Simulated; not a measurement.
# OCH3 on Zr(0001), hcp start, 2x2 cell: work function, bands and core levels, part 3 of 5

Aim: how the adsorbate changes the work function, the valence spectrum and the core levels in OCH3 on Zr(0001), hcp start, 2x2 cell.

DFT, PBE, plane-wave PAW, default files, scalar-relativistic.

So far, work function, upper face (eV): step 2 (the clean face) 4.16; step 3 (relaxation) 2.96.

## (4) Bands by layer

This is the main run. States are solved along the surface zone's path and weighed by where they lie along the normal, since photoemission sees the top layers. The cell holds 4 small cells, so the bands are unfolded.

Input file input.yaml:

```yaml
crystal:
  lattice:
    - [6.46, 0.0, 0.0]
    - [3.23, 5.5945241084, 0.0]
    - [0.0, 0.0, 25.705]
  atoms:
    - { symbol: H, position: [0.494078522, 0.334118916, 0.7171287667] }
    - { symbol: H, position: [0.17317096, 0.493289119, 0.7171463939] }
    - { symbol: H, position: [0.334936791, 0.1723698282, 0.7171333794] }
    - { symbol: C, position: [0.3340348768, 0.3332698619, 0.7027903793] }
    - { symbol: O, position: [0.3339472026, 0.3333325402, 0.646619579] }
    - { symbol: Zr, position: [0.0004329948, -2.03076e-05, 0.5837533152] }
    - { symbol: Zr, position: [0.4989306694, 0.0022637544, 0.5954672038] }
    - { symbol: Zr, position: [0.0023968371, 0.4986704354, 0.5954821149] }
    - { symbol: Zr, position: [0.4987788363, 0.4991300911, 0.5954619884] }
    - { symbol: Zr, position: [0.8282000537, 0.344029734, 0.4950089501] }
    - { symbol: Zr, position: [0.3335365971, 0.3333451972, 0.4997101238] }
    - { symbol: Zr, position: [0.8282502892, 0.8279781854, 0.4950339394] }
    - { symbol: Zr, position: [0.3443197562, 0.827977232, 0.4949742005] }
    - { symbol: Zr, position: [0.0, 0.0, 0.392336121] }
    - { symbol: Zr, position: [0.5, 0.0, 0.392336121] }
    - { symbol: Zr, position: [0.0, 0.5, 0.392336121] }
    - { symbol: Zr, position: [0.5, 0.5, 0.392336121] }
    - { symbol: Zr, position: [0.833333333, 0.333333333, 0.291772029] }
    - { symbol: Zr, position: [0.333333333, 0.333333333, 0.291772029] }
    - { symbol: Zr, position: [0.833333333, 0.833333333, 0.291772029] }
    - { symbol: Zr, position: [0.333333333, 0.833333333, 0.291772029] }
kpoints:
  mp_grid: { grid: [6, 6, 1] }
scf:
  occupations: { method: fermi_dirac, width: 0.05 }
  n_extra_bands: 27
hamiltonian:
  xc: pbe
  pseudopotentials: { kind: paw }
output:
  forces: true
  write_potential: true
  volumetric_format: []
  efg: { contact_densities: true }
  dos:
    projected:
      site_lists:
        adsorbate: [0, 1, 2, 3, 4]
        layer_1: [5, 6, 7, 8]
        layer_2: [9, 10, 11, 12]
        layer_3: [13, 14, 15, 16]
        other_layers: [17, 18, 19, 20]
    de: 0.05
    e_range: [-30, 12]
    method: { smearing: { sigma: 0.15, scheme: gaussian } }
  eigenstates:
    kpoints:
      - [0.33333333, -0.33333333, 0.0]
      - [0.25, -0.375, 0.0]
      - [0.16666667, -0.41666667, 0.0]
      - [0.08333333, -0.45833333, 0.0]
      - [0.0, 0.5, 0.0]
      - [-0.08333333, 0.45833333, 0.0]
      # [... 29 more points ...]
      - [0.25, 0.5, 0.0]
      - [0.29166667, -0.41666667, 0.0]
    e_range: [-8.0, 4.0]
    unfold:
      supercell_matrix: [[2, 0, 0], [0, 2, 0], [0, 0, 1]]
      layers:
        axis: 3
        edges: [0.13616, 0.384167, 0.408361, 0.600557, 0.621049, 0.872757]
efield:
  axis: 3
  dipole_correction: true
```

On the command line:

```bash
$ dft run input.yaml --threads 8 --pin off --max-ram 20480MiB --backend cpu --events-out ev --progress --plain --runs-dir out
```

Numbers of over 12 decimals in the logs are rounded to 6 here.

Output:

```text
[...]
Zr: output.efg is read without spin–orbit coupling, which moves field gradients at and beside such atoms by some per cent and up to a factor of two; PAW files take it under magnetization.noncollinear and magnetization.spin_orbit
[...]
Crystal: 21 atoms, lattice volume = 928.995 Å³
Basis set: ecut = 420 eV, 18133 PW (Γ), exchange–correlation on 90×90×360 points (8 copies of the dense FFT grid, shifted against one another)
Bands: 130, of which v1, the nominal top of the filled ones, is band 103 counted from 1 (102 counted from 0)
Symmetry: 1 space group operations
[...]
k-points: 20 of 36 (time reversal used)
[...]
SCF iter   1: F=—  HF=-67802.454038 eV  |F-HF|=—  |Δ(HF+E_count)|=         —  Δρ=6.05e-3  dr2=1.16e1  ethr=1.77e-3  p=0.261 e·Å  D=5.09e-2 V/Å  ΔV_dip=-1.31 eV  dr2_dipole=7.00e0  V_vac-E_F(+/−)=2.90/4.21 eV  ⟨swp⟩=8.2  Hψ=11479  notcnv=0  defer=12
[...]
SCF iter   9: F=-67802.316507 eV  HF=-67802.316507 eV  |F-HF|=2.50e-8  |Δ(HF+E_count)|=   8.52e-8  Δρ=1.21e-6  dr2=4.37e-8  ethr=4.88e-11  p=0.249 e·Å  D=4.84e-2 V/Å  ΔV_dip=-1.24 eV  dr2_dipole=9.02e-9  V_vac-E_F(+/−)=2.96/4.21 eV  ⟨swp⟩=20.9  Hψ=19295  notcnv=0
[...]
SCF 1 converged in 9 iterations: F = -67802.316507 eV  dr2 = 4.37e-8
[...]
efield: sawtooth ramp at fractional position 0.9545 (kept from the solve that this one continues, or follows in the run), width 0.1000; the density the first Hamiltonian is built on has a dipole p = 0.249 e·Å; the dipole correction subtracts the counter field D = 4.84e-2 V/Å, which shifts the + side's vacuum level by -1.24 eV against the − side's; the planar-averaged density in the ramp window peaks in size at 1.7e-5 e/Å³
[...]
SCF converged after 9 iterations
Free energy (F): -67802.316507 eV
[...]
Internal energy: -67802.089326 eV  (E = F + TS)
E sigma→0 (E₀):  -67802.202916 eV
Entropy (-TS):   -0.227181 eV (-10.818 meV/atom)
Fermi energy:    3.864209 eV
Dipole field:    D = 0.048357 V/Å  (p = 0.248264 e·Å, saw-weighted, corrected)
Work function:   Φ+ = 2.9629 eV   Φ− = 4.2057 eV
[...]
--- Forces (eV/Å), atoms counted from 1 ---
  atom   1  H      0.00579855    -0.00011227    -0.00481248
  atom   2  H     -0.00300528     0.00490250    -0.00398124
  atom   3  H     -0.00489056    -0.00636372    -0.00384822
  atom   4  C      0.00165970     0.00189319     0.00471632
  atom   5  O     -0.00696019    -0.00037777     0.00063341
  atom   6  Zr    -0.00161400     0.00017970    -0.00939440
  atom   7  Zr     0.00269613    -0.00689238     0.00342258
  atom   8  Zr    -0.00382483     0.00273554     0.00490917
  atom   9  Zr     0.00857474     0.00399971     0.00157184
  atom  10  Zr    -0.00014079     0.00111993     0.00112543
  atom  11  Zr     0.00015532    -0.00004415     0.00201759
  atom  12  Zr    -0.00068019    -0.00103684     0.00142830
  atom  13  Zr     0.00115526     0.00001965     0.00101092
  atom  14  Zr    -0.00091098     0.00001076    -0.76002876
  atom  15  Zr     0.00158623     0.01627070    -0.48299739
  atom  16  Zr     0.01337438    -0.00709577    -0.48041099
  atom  17  Zr    -0.01426308    -0.00920478    -0.48481921
  atom  18  Zr     0.00008600    -0.04173814     0.55271030
  atom  19  Zr     0.00089261    -0.00006983     0.55140049
  atom  20  Zr     0.03628913     0.02094403     0.55317507
  atom  21  Zr    -0.03597879     0.02086100     0.55214400
  max |Σ_I F_I| component: 2.73e-5 eV/Å
--- PAW observables at the nuclei: V_zz in 10²¹ V/m², potentials from the cell's mean, atoms counted from 1 ---
  atom   1  H  V_zz =    +2.633398   η = 0.0858   by run symmetry: allowed
            electrostatic potential = -37.630678 V   contact ρ = 3.288396 e/Å³
  atom   2  H  V_zz =    +2.633610   η = 0.0858   by run symmetry: allowed
            electrostatic potential = -37.630594 V   contact ρ = 3.288458 e/Å³
  atom   3  H  V_zz =    +2.634512   η = 0.0859   by run symmetry: allowed
            electrostatic potential = -37.630606 V   contact ρ = 3.288678 e/Å³
  atom   4  C  V_zz =    +4.284769   η = 0.0001   by run symmetry: allowed
            electrostatic potential = -408.517161 V   contact ρ = 866.677650 e/Å³
  atom   5  O  V_zz =   +13.975535   η = 0.0010   by run symmetry: allowed
            electrostatic potential = -615.901476 V   contact ρ = 2155.884360 e/Å³
  atom   6  Zr V_zz =    +7.701954   η = 0.0041   by run symmetry: allowed
            electrostatic potential = -5916.954465 V   contact ρ = 490539.534947 e/Å³
  atom   7  Zr V_zz =    -8.669785   η = 0.4405   by run symmetry: allowed
            electrostatic potential = -5916.655798 V   contact ρ = 490535.088246 e/Å³
  atom   8  Zr V_zz =    -8.624891   η = 0.4471   by run symmetry: allowed
            electrostatic potential = -5916.654933 V   contact ρ = 490535.079898 e/Å³
  atom   9  Zr V_zz =    -8.713829   η = 0.4347   by run symmetry: allowed
            electrostatic potential = -5916.656455 V   contact ρ = 490535.094335 e/Å³
  atom  10  Zr V_zz =    +4.002075   η = 0.5369   by run symmetry: allowed
            electrostatic potential = -5917.207181 V   contact ρ = 490538.398172 e/Å³
  atom  11  Zr V_zz =    +2.070148   η = 0.0023   by run symmetry: allowed
            electrostatic potential = -5917.128167 V   contact ρ = 490536.747980 e/Å³
  atom  12  Zr V_zz =    +4.020608   η = 0.5324   by run symmetry: allowed
            electrostatic potential = -5917.206330 V   contact ρ = 490538.391920 e/Å³
  atom  13  Zr V_zz =    +3.975750   η = 0.5447   by run symmetry: allowed
            electrostatic potential = -5917.208412 V   contact ρ = 490538.407252 e/Å³
  atom  14  Zr V_zz =    +3.678156   η = 0.0009   by run symmetry: allowed
            electrostatic potential = -5917.020768 V   contact ρ = 490537.204526 e/Å³
  atom  15  Zr V_zz =    +2.271801   η = 0.3612   by run symmetry: allowed
            electrostatic potential = -5917.064168 V   contact ρ = 490536.868858 e/Å³
  atom  16  Zr V_zz =    +2.271350   η = 0.3641   by run symmetry: allowed
            electrostatic potential = -5917.063895 V   contact ρ = 490536.863751 e/Å³
  atom  17  Zr V_zz =    +2.271044   η = 0.3587   by run symmetry: allowed
            electrostatic potential = -5917.064347 V   contact ρ = 490536.872589 e/Å³
  atom  18  Zr V_zz =    +3.897126   η = 0.0568   by run symmetry: allowed
            electrostatic potential = -5916.610075 V   contact ρ = 490539.730923 e/Å³
  atom  19  Zr V_zz =    +3.803533   η = 0.0002   by run symmetry: allowed
            electrostatic potential = -5916.605118 V   contact ρ = 490539.817918 e/Å³
  atom  20  Zr V_zz =    +3.895709   η = 0.0575   by run symmetry: allowed
            electrostatic potential = -5916.610081 V   contact ρ = 490539.730264 e/Å³
  atom  21  Zr V_zz =    +3.899350   η = 0.0558   by run symmetry: allowed
            electrostatic potential = -5916.610047 V   contact ρ = 490539.731829 e/Å³
--- Band table (eV; the first three rows and the last of 20) ---
  k-point 0: bands = [... 99 lower, 3.9816, 4.1986, 4.3862, 4.4575, 4.5031, 4.5032, 4.6364, 4.6371, ... 23 higher]
  k-point 1: bands = [... 99 lower, 3.9669, 4.1071, 4.1746, 4.2168, 4.3682, 4.3726, 4.4432, 4.5558, ... 23 higher]
  k-point 2: bands = [... 99 lower, 3.7490, 3.8164, 3.9104, 3.9162, 3.9428, 4.0312, 4.1025, 4.1863, ... 23 higher]
  k-point 19: bands = [... 99 lower, 3.5058, 3.5589, 3.5629, 3.6581, 3.7299, 3.8351, 3.9066, 3.9915, ... 23 higher]
```

The job ended after 45 s (8 threads of AMD EPYC 9R45, shared host; peak memory 7.3 GiB; 5.8 min of CPU time).

Numbers from this step:

* Fermi energy: 3.864 eV
* share of occupied states in no projected shell: 0.0074 of the occupied states in the window
* DOS at the Fermi level: 27.40 states/eV/cell
* work function, lower face: 4.206 eV

A(k,E), total over k along the path and E. Zero: Fermi level.

Values in eV⁻¹, 12 rows by 16 columns, each cell a mean:
```
1.4 1.5 2.1 3.1 4.5 5.7 4.6 4.9 5.6 3.1 2.4 4.0 4.2 3.5 1.8 1.4
2.1 2.7 2.7 2.8 3.3 5.8 8.4 7.6 4.6 3.4 3.6 3.0 2.5 3.0 3.3 2.3
4.5 4.1 2.9 2.8 4.1 3.6 2.4 2.8 4.1 3.6 2.2 1.2 1.0 1.5 3.3 4.4
5.2 4.5 5.3 4.6 1.9 0.5 0.3 0.3 0.9 2.5 3.1 2.4 2.3 2.3 3.2 5.1
3.4 3.6 2.1 2.0 1.1 0.2 0.2 0.2 0.4 1.5 2.3 2.3 2.3 2.8 4.0 3.2
0.2 0.3 1.6 1.3 1.5 1.4 0.7 1.0 2.0 1.4 2.1 3.5 3.8 3.1 1.0 0.2
0.1 0.1 0.2 1.1 1.2 1.0 1.6 1.3 1.0 1.3 1.0 0.3 0.2 0.1 0.1 0.1
0.0 0.1 0.1 0.2 1.1 1.1 1.2 1.3 1.1 0.8 0.1 0.1 0.1 0.1 0.1 0.0
0.6 0.6 0.6 0.6 0.7 1.5 1.6 1.5 1.2 0.6 0.6 0.6 0.6 0.6 0.6 0.6
0.0 0.0 0.0 0.0 0.0 0.1 0.1 0.1 0.0 0.0 0.0 0.0 0.0 0.0 0.0 0.0
0.0 0.0 0.0 0.0 0.0 0.0 0.0 0.0 0.0 0.0 0.0 0.0 0.0 0.0 0.0 0.0
0.0 0.0 0.0 0.0 0.0 0.0 0.0 0.0 0.0 0.0 0.0 0.0 0.0 0.0 0.0 0.0
```
Columns: k along the path (Å⁻¹) from 0 to 3.07; rows upwards: E (eV) from -7.7 to 1.82.

A(k,E), top over k along the path and E. Zero: Fermi level.

Ten even steps from '_' (0.00 eV⁻¹) to '@' (0.96 eV⁻¹), each cell a mean:
```
....______..::::....__________......____..::::::::::........
......::::..__..::--::::::::::::::......::::----::::::......
::::............::::----------::::::::::::--::::::::::::::::
--::::::........::==--::::::--==--::::::--........::::..::--
....::::......------++##%%%%++==--::--::..............::::..
::::::--====--::::::--::..::::--::::....______________..::::
..........::--::..______________..::::::....________........
______________________________________............__....____
____________....____________________....__..........________
________________..________________..________________________
__________________..__________....__________________________
____________________..........______________________________
____________________________________________________________
____________________________________________________________
............______..__......__....____....________..........
@@@@@@@@@@@@@@%%%%%%##******####%%%%@@@@%%%%%%%%%%%%@@@@@@@@
____________________________________________________________
____________________________________________________________
____________________________________________________________
____________________________________________________________
____________________________________________________________
____________________________________________________________
```
Columns: k along the path (Å⁻¹) from 0 to 3.07; rows upwards: E (eV) from -7.7 to 1.82.

A(k,E), middle over k along the path and E. Zero: Fermi level.

Ten even steps from '_' (0.00 eV⁻¹) to '@' (4.70 eV⁻¹), each cell a mean:
```
::::....__..--++++==::::....::--++--::....::------::::::..::
____..::--::....--##%%%%@@%%%%##==------++++====--::::______
____......::::::----**%%@@%%##==----====----------::::::..__
------==----------======----====--::::::........::--::..::--
--==--::......::----::........::----::....________..--====--
::----------------::..______..::::--::............::::----::
**++======++==--..______________..::--------::::::::::::--**
##**--::::::::..______________________..::::::--::::--++****
--==++++--::::::..________________::::::::......::::--====--
______..--::__..::..__________..::::....::--------++==..____
________........__..::......::::..__..::--========::________
____________::....__....::::..____........__________________
______________......____________..__::______________________
________________..__....__....____..________________________
________________....____..____..::__________________________
____________________::..__..::..____________________________
________________________::..________________________________
____________________________________________________________
____________________________________________________________
____________________________________________________________
____________________________________________________________
____________________________________________________________
```
Columns: k along the path (Å⁻¹) from 0 to 3.07; rows upwards: E (eV) from -7.7 to 1.82.

A(k,E), bottom over k along the path and E. Zero: Fermi level.

Values in eV⁻¹, 12 rows by 16 columns, each cell a mean:
```
0.29 0.34 0.70 1.27 1.55 1.87 1.25 1.46 1.92 1.09 0.88 1.59 1.72 1.37 0.45 0.29
0.91 1.27 1.02 0.91 1.10 2.14 3.26 2.86 1.66 1.14 1.18 0.95 0.80 1.12 1.76 1.00
2.29 1.74 0.97 1.16 1.76 1.50 1.07 1.18 1.69 1.48 1.02 0.58 0.43 0.60 1.13 2.18
1.71 1.66 2.23 1.74 0.59 0.11 0.06 0.06 0.24 0.91 1.13 0.76 0.70 0.71 1.11 1.67
1.02 1.14 0.67 0.56 0.28 0.03 0.02 0.02 0.06 0.40 0.75 0.89 0.90 1.18 1.40 0.95
0.04 0.06 0.50 0.57 0.54 0.39 0.14 0.22 0.60 0.55 0.85 1.27 1.38 1.00 0.25 0.04
0.01 0.01 0.04 0.34 0.55 0.42 0.57 0.51 0.46 0.53 0.30 0.07 0.05 0.03 0.02 0.01
0.01 0.01 0.01 0.04 0.37 0.49 0.59 0.60 0.42 0.24 0.02 0.01 0.01 0.01 0.01 0.01
0.00 0.00 0.01 0.01 0.04 0.33 0.38 0.36 0.21 0.01 0.01 0.01 0.01 0.01 0.00 0.00
0.00 0.00 0.00 0.00 0.01 0.01 0.03 0.02 0.01 0.01 0.00 0.00 0.00 0.00 0.00 0.00
0.00 0.00 0.00 0.00 0.00 0.01 0.01 0.01 0.00 0.00 0.00 0.00 0.00 0.00 0.00 0.00
0.00 0.00 0.00 0.00 0.00 0.00 0.00 0.00 0.00 0.00 0.00 0.00 0.00 0.00 0.00 0.00
```
Columns: k along the path (Å⁻¹) from 0 to 3.07; rows upwards: E (eV) from -7.7 to 1.82.

Peaks of A(k,E) at the labelled points: for each region the eleven nearest the zero at most, each over 6 % of that point's highest, less those above the energy where the solved bands run out; weight and spread sum the levels within three half widths or 0.3 eV, so near peaks share levels. Peaks of the spectral function, the first 40 of 124 rows:

```csv
point,weight on,E (eV),A (1/eV),weight near the peak,rms spread of levels (eV)
K,total,-1.76,6.403,1.006,0.022
K,total,-1.36,12.48,3.47,0.102
K,total,-1.1,5.45,3.807,0.166
K,total,-1.02,5.049,4.039,0.218
K,total,-0.76,10.82,2.696,0.108
K,total,-0.38,1.393,0.282,0.127
K,total,-0.22,1.477,1.162,0.141
K,total,0.12,14.01,4.561,0.093
K,total,0.24,11.22,4.734,0.112
K,total,0.88,1.764,0.27,0.026
K,total,1.42,1.318,0.326,0.093
K,top,-1.8,0.114,0.028,0.048
K,top,-1.38,0.16,0.034,0.069
K,top,-1,0.202,0.096,0.141
K,top,-0.7,0.516,0.172,0.146
K,top,-0.38,0.182,0.052,0.124
K,top,-0.22,0.11,0.039,0.091
K,top,0.24,0.803,0.207,0.121
K,top,0.5,0.274,0.158,0.106
K,top,0.88,0.509,0.084,0.022
K,top,1.4,0.322,0.078,0.1
K,top,1.62,0.118,0.094,0.158
K,middle,-1.38,7.221,1.9,0.102
K,middle,-1.1,2.952,2.218,0.178
K,middle,-1.02,3.196,1.991,0.202
K,middle,-0.78,4.252,1.33,0.112
K,middle,-0.38,0.715,0.181,0.123
K,middle,-0.22,0.837,0.52,0.157
K,middle,0.1,4.8,1.43,0.098
K,middle,0.24,2.906,1.516,0.127
K,middle,0.48,0.781,0.517,0.09
K,middle,0.88,0.739,0.117,0.028
K,middle,1.42,0.641,0.168,0.094
K,bottom,-1.76,1.624,0.244,0.015
K,bottom,-1.32,4.474,1.18,0.096
K,bottom,-1.1,1.594,1.091,0.119
K,bottom,-0.76,4.75,0.809,0.067
K,bottom,0.12,8.124,2.548,0.092
K,bottom,0.24,6.291,2.56,0.094
K,bottom,1.8,1.465,0.234,0.031
```

(Part 3 of 5 ends here.)

[Logs are printed without paths, hosts, clocks, repeated set-up lines and the standing remarks that a program may print on its own settings, such as how far it seeks lower states.]

[Hosts, paths, dates, database ids (printed as entryN), source tags and the programs' standing remarks are cut or masked in the printed files.]

[Maps of the electrostatic potential energy from the program leave out the sawtooth potential of an applied field or a dipole correction, so their vacuum need not be flat; work functions include it.]
